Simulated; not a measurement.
# Phonon-limited resistivity of MgTl in the Bh ordering, part 4 of 4

Each step names its level of theory.

So far, coupling constant λ: step 5 (coupling and resistivity: q 2×2×1, k 6×6×3, scattering 8×8×8, PBE) 0.620; step 6 (k-mesh 9×9×4, scattering mesh 12×12×8, q mesh 3×3×2, PBE) 0.654; step 7 (electron–phonon run: other temperatures, PBE) 0.620; step 8 (PBE spin-orbit, volume ratio 1.06) 0.780. Also resistivity at 300 K (μΩ cm): step 5 9.31; step 6 10.5; step 7 9.31; step 8 14.7. The relaxed cell has a = 3.466, c = 4.992 Å (conventional setting).

The structure was built from a prototype and need not be the compound's stable phase.

## Step 9: Coupling and resistivity: q 3×3×2, k 9×9×6, scattering 18×18×8

The next rung changes the k mesh of the density and its response; the scattering mesh, which samples the Fermi surface.

This step: DFT PBE, scalar-relativistic, plane waves, PAW.

input.yaml reads:

```yaml
crystal:
  lattice:
    - [3.4657024767, 3.0098e-06, 0.0]
    - [-1.7328538449, 3.0013848818, 0.0]
    - [0.0, 0.0, 4.9919873894]
  atoms:
    - { symbol: Mg, position: [0.3333333333, 0.6666666667, 0.25] }
    - { symbol: Tl, position: [0.6666666667, 0.3333333333, 0.75] }
kpoints:
  mp_grid: { grid: [9, 9, 6] }
hamiltonian:
  xc: pbe
scf:
  occupations: { method: methfessel_paxton, width: 0.2 }
output:
  eigenvalues: true
phonons:
  method: dfpt
  qmesh: [3, 3, 2]
  temperatures: { t_max: 1000, t_step: 50 }
  qpath:
    path:
      - [[0.0, 0.0, 0.0], [0.5, 0.0, 0.0], [0.33333333, 0.33333333, 0.0], [0.0, 0.0, 0.0], [0.0, 0.0, 0.5], [0.5, 0.0, 0.5], [0.33333333, 0.33333333, 0.5], [0.0, 0.0, 0.5]]
      - [[0.5, 0.0, 0.5], [0.5, 0.0, 0.0]]
      - [[0.33333333, 0.33333333, 0.5], [0.33333333, 0.33333333, 0.0]]
    npoints: 10
  electrical_resistivity:
    mesh: [18, 18, 8]
    temperatures: [20.0, 50.0, 77.0, 100.0, 150.0, 200.0, 300.0, 400.0, 600.0, 800.0]
```

Started as:

```sh
dft run input.yaml --threads 4 --pin off --max-ram 8192MiB --backend cpu --events-out ev --progress --plain --runs-dir out
```

Numbers of over 12 decimals in the logs are rounded to 6 here.

Log:

```text
[...]
Crystal: 2 atoms, lattice volume = 51.926 Å³
Basis set: ecut = 420 eV, 1031 PW (Γ), exchange–correlation on 48×48×72 points (8 copies of the dense FFT grid, shifted against one another)
Bands: 16, of which v1, the nominal top of the filled ones, is band 12 counted from 1 (11 counted from 0)
Symmetry: 12 space group operations
k-points: 48 of 486 (time reversal used)
[...]
400.00      1.3855e1              no      1.4273e1      1.4273e1      1.3021e1        1.3929e1          1.6135e1
    600.00      2.0877e1              no      2.1515e1      2.1515e1      1.9602e1        2.1002e1          2.4324e1
    800.00      2.7945e1              no      2.8813e1      2.8813e1      2.6208e1        2.8131e1          3.2558e1
[...]
vibrations of 18 cells: unjudged by the run; compare a larger repeat
[...]
[key lines of the parts left out:]
SCF converged after 9 iterations
Free energy (F): -13367.996416 eV
Fermi energy:    8.377909 eV
```

Wall time 3.8 min (4 threads of Intel Xeon Platinum 8375C at 2.90GHz (Ice Lake), shared host); peak memory 3.8 GiB; 15 min of CPU time.

Numbers from this step:

* volume per atom: 25.96 Å³
* zero point energy: 0.03425 eV/cell
* highest frequency, solved or plainly interpolated: 185.8 cm⁻¹
* Debye temperature (second moment): 194 K
* resistivity at 300 K: 10.34 μΩ cm, mean of the axes
* coupling constant λ: 0.6363
* density of states at the Fermi level: 0.3955 states/eV a spin and cell
* log mean phonon energy ħω_log: 6.955 meV
* transport coupling constant λ_tr: 0.5419, 0.5419, 0.5195 (xx, yy, zz)
* Drude plasma energy: 7.729, 7.729, 7.91 eV (xx, yy, zz)
* resistivity times mean free path: 10.52, 10.52, 10.36 × 10⁻¹⁶ Ω m² (xx, yy, zz)
* second-moment phonon energy ħω₂: 10.49 meV, from the broadened α²F curve
* coupling λ by branch: 0.197, 0.161, 0.0951, 0.0428, 0.0934, 0.0474 (branches by rank of frequency)

Solved on the 3×3×2 mesh alone; all other wavevectors are interpolated. Phonon branches along the path, in cm⁻¹:

| point | branch 1 | branch 2 | branch 3 | branch 4 | branch 5 | branch 6 |
| --- | --- | --- | --- | --- | --- | --- |
| Γ | 0 | 0 | 0 | 78 | 78 | 186 |
| halfway | 28 | 28 | 56 | 99 | 121 | 173 |
| M | 38 | 49 | 77 | 113 | 150 | 155 |
| halfway | 48 | 52 | 73 | 120 | 146 | 152 |
| K | 55 | 62 | 65 | 131 | 137 | 149 |
| halfway | 33 | 36 | 59 | 106 | 126 | 169 |
| Γ | 0 | 0 | 0 | 78 | 78 | 186 |
| halfway | 20 | 20 | 42 | 76 | 76 | 174 |
| A | 30 | 30 | 64 | 73 | 73 | 160 |
| halfway | 39 | 48 | 52 | 91 | 129 | 166 |
| L | 44 | 48 | 69 | 106 | 164 | 171 |
| halfway | 39 | 53 | 70 | 119 | 160 | 171 |
| H | 36 | 56 | 71 | 133 | 155 | 171 |
| halfway | 43 | 46 | 56 | 100 | 136 | 167 |
| A | 30 | 30 | 64 | 73 | 73 | 160 |
| jump to L | 44 | 48 | 69 | 106 | 164 | 171 |
| halfway | 43 | 45 | 73 | 110 | 156 | 164 |
| M | 38 | 49 | 77 | 113 | 150 | 155 |
| jump to H | 36 | 56 | 71 | 133 | 155 | 171 |
| halfway | 45 | 60 | 66 | 132 | 147 | 160 |
| K | 55 | 62 | 65 | 131 | 137 | 149 |

The phonon branches as a text plot (rows in cm⁻¹):

```
    182 |***               *****
    174 |   *             *     *       *********
    166 |    **         **       *   ***  **     *****  **   *
    159 |      **      *          ***   **  *****     ******* *
    151 |       *******                          *        **** **
    143 |      *  **  *                *          *           **
    135 |     *     ** **                     *    *         ** *
    128 |    *      **   *            *      * **              **
    120 |   *     **  **             *      *    *  *
    112 |      ***      * *                *         *   ****
    105 |    **          * *            ***       *     *
     97 |  **             *            *           *
     89 | **               **       ***             *
     81 |**                 ***    *                 **
     74 |      *****           ******       ****      ********
     66 |    **     *****         *     ****    **     *      ***
     58 |   *       **   *       * **  *     ***  **  *      ** *
     50 |       ****  **  *          *** ****   *** **  *  **  *
     43 |     ** **    **  *    *    ********    *****  ****  *
     35 |  * ****        *          **       ****    **     **
     27 | * *             * *  * ***                  **
     19 |  *               *    *
     12 |**                 ****
      4 |*                   **
         Γ      M    K        Γ   A       L   H       A|L  M|H  K
```

Some states were left unconverged by the eigensolver. By its own test the run is not converged in the mesh. λ = 0.636 and 10.3 μΩ cm at 300 K, against 0.654 and 10.5 in the run with q 3×3×2, k 9×9×4, scattering 12×12×8 (-2.7 % and -1.1 %). The run's own test puts 203 % between its two finest meshes on the component of the resistivity at 300 K that moves most, more than that change.

## Step 10: All levels side by side

Times are for 4 threads of Intel Xeon Platinum 8375C at 2.90GHz (Ice Lake), shared host. The runs compared:

| no. | run | resistivity at 300 K (μΩ cm, mean of the axes) | coupling constant λ | log mean phonon energy ħω_log (meV) | time | memory (GiB) |
| --- | --- | --- | --- | --- | --- | --- |
| 1 | q 2×2×1, k 6×6×3, scattering 8×8×8 | 9.31 | 0.6201 | 7.546 | 18 s | 0.81 |
| 2 | q 3×3×2, k 9×9×4, scattering 12×12×8 | 10.46 | 0.654 | 6.974 | 3.3 min | 3.8 |
| 3 | q 3×3×2, k 9×9×6, scattering 18×18×8 | 10.34 | 0.6363 | 6.955 | 3.8 min | 3.8 |

The runs together, line α²F. Table of Eliashberg function α²F, α²F by phonon energy; read off at these points:

| phonon energy (meV) | q 2×2×1, k 6×6×3, scattering 8×8×8 | q 3×3×2, k 9×9×4, scattering 12×12×8 | q 3×3×2, k 9×9×6, scattering 18×18×8 |
| --- | --- | --- | --- |
| 1.0 | 8.4e-4 | 0.00188 | 0.00214 |
| 2.0 | 0.0151 | 0.0240 | 0.0229 |
| 3.0 | 0.0534 | 0.0679 | 0.0693 |
| 4.0 | 0.116 | 0.141 | 0.139 |
| 5.0 | 0.190 | 0.446 | 0.427 |
| 6.0 | 0.229 | 0.267 | 0.248 |
| 7.0 | 0.357 | 0.0971 | 0.0951 |
| 7.2 | 0.467 | 0.0838 | 0.0863 |
| 8.0 | 0.0676 | 0.197 | 0.185 |
| 9.0 | 0.312 | 0.0750 | 0.0777 |
| 10.0 | 0.00848 | 0.0121 | 0.0124 |
| 11.0 | 0.0229 | 0.0262 | 0.0241 |
| 12.0 | 0.0364 | 0.0423 | 0.0399 |
| 13.0 | 0.0544 | 0.0719 | 0.0665 |
| 14.0 | 0.0972 | 0.104 | 0.0959 |
| 15.0 | 0.115 | 0.121 | 0.111 |
| 16.0 | 0.126 | 0.130 | 0.114 |
| 16.6 | 0.144 | 0.0967 | 0.102 |
| 17.0 | 0.0813 | 0.106 | 0.0947 |
| 18.0 | 0.171 | 0.205 | 0.185 |
| 18.5 | 0.596 | 0.351 | 0.311 |
| 19.0 | 0.335 | 0.305 | 0.329 |
| 20.0 | 0 | 0.270 | 0.244 |
| 20.3 | 0.0969 | 0.425 | 0.535 |
| 20.7 | 0.272 | 0.277 | 0.271 |
| 21.0 | 0.197 | 0.136 | 0.114 |
| 22.0 | 0.137 | 0.0259 | 0.0302 |
| 23.0 | 0.0496 | - | - |

## Step 11: All runs side by side

Series, by row:

| run | change | level of theory | method | q mesh or supercell | k mesh | scattering mesh | smearing | volume (Å³/atom) | N(E_F) (states/eV/spin) | lambda | omega_log (meV) | rho 300 K (μΩ cm) | core-minutes | wall (s) |
| --- | --- | --- | --- | --- | --- | --- | --- | --- | --- | --- | --- | --- | --- | --- |
| a | - | PBE, scalar-relativistic, PAW | dfpt | 2x2x1 | 6x6x3 | 8x8x8 | methfessel_paxton 0.2 | 25.96 | 0.4184 | 0.6201 | 7.546 | 9.31 | 1.1 | 18 |
| b | - | PBE, scalar-relativistic, PAW | dfpt | 3x3x2 | 9x9x4 | 12x12x8 | methfessel_paxton 0.2 | 25.96 | 0.4049 | 0.654 | 6.974 | 10.46 | 13 | 200 |
| w0 | other temperatures | PBE, scalar-relativistic, PAW | dfpt | 2x2x1 | 6x6x3 | 8x8x8 | methfessel_paxton 0.2 | 25.96 | 0.4184 | 0.6201 | 7.545 | 9.31 | 0.86 | 15 |
| w1 | spin–orbit coupling, volume × 1.06 | PBE, spin-orbit coupling, PAW | dfpt | 2x2x1 | 6x6x3 | 8x8x8 | methfessel_paxton 0.2 | 27.52 | 0.4376 | 0.7804 | 6.69 | 14.7 | 4 | 67 |
| c | - | PBE, scalar-relativistic, PAW | dfpt | 3x3x2 | 9x9x6 | 18x18x8 | methfessel_paxton 0.2 | 25.96 | 0.3955 | 0.6363 | 6.955 | 10.34 | 15 | 230 |

## Step 12: Results

- run: PBE, q 3×3×2, k 9×9×6, scattering 18×18×8
- coupling constant λ: 0.636
- log mean phonon energy ħω_log: 6.96 meV
- states at the Fermi level: 0.396 states/eV/spin/cell
- resistivity at 300 K: 10.7, 10.7, 9.72 μΩ cm (xx, yy, zz)
- Drude plasma energy: 7.73, 7.73, 7.91 eV (xx, yy, zz)
- resistivity times mean free path: 10.5, 10.5, 10.4 × 10⁻¹⁶ Ω m² (xx, yy, zz)
- change between its two finest scattering meshes: λ 2 %, resistivity at 300 K 203 %
- time of that run: 3.8 min

**Reading.** On the last rung that gave a resistivity at the base settings (q 3×3×2, k 9×9×6, scattering 18×18×8), MgTl in the Bh ordering has λ = 0.64 and a phonon-limited resistivity of 10.3 μΩ cm at 300 K. Across the runs of step 10 the resistivity at 300 K runs from 9.31 μΩ cm, mean of the axes (q 2×2×1, k 6×6×3, scattering 8×8×8) to 10.5 μΩ cm, mean of the axes (q 3×3×2, k 9×9×4, scattering 12×12×8), while the wall time spans a factor of 12. The coupling is moderate (λ = 0.64), so phonons raise the electrons' mass at the Fermi surface by about 64 %. Values of ρ(T) under 50 K rest on the softest modes, mostly interpolated ones, and are the least sure of the table. The high-temperature form ρ = 2π k_B T λ_tr/(ħ ε₀ ω_p²) gives 11.0 μΩ cm along x at 300 K, against 10.7 from the Boltzmann equation. The three lowest branches give 71 % of λ. By the run's own test, which takes the component that moves most, the resistivity at 300 K moves by 203 % between its two finest scattering meshes, so it is not converged. In the run quoted no mode is imaginary at the wavevectors of the 3×3×2 mesh; wavevectors off that mesh are interpolated. Only scattering by harmonic phonons counts; impurities, grain boundaries and thermal expansion are left out. Spin–orbit coupling, left out but for one run, matters for Tl. The structure was built by hand as an ordered model, and its stability against other phases was not tested.

[Logs are printed without paths, hosts, clocks, repeated set-up lines and the standing remarks that a program may print on its own settings, such as how far it seeks lower states.]

[Hosts, paths, dates, database ids (printed as entryN), source tags and the programs' standing remarks are cut or masked in the printed files.]
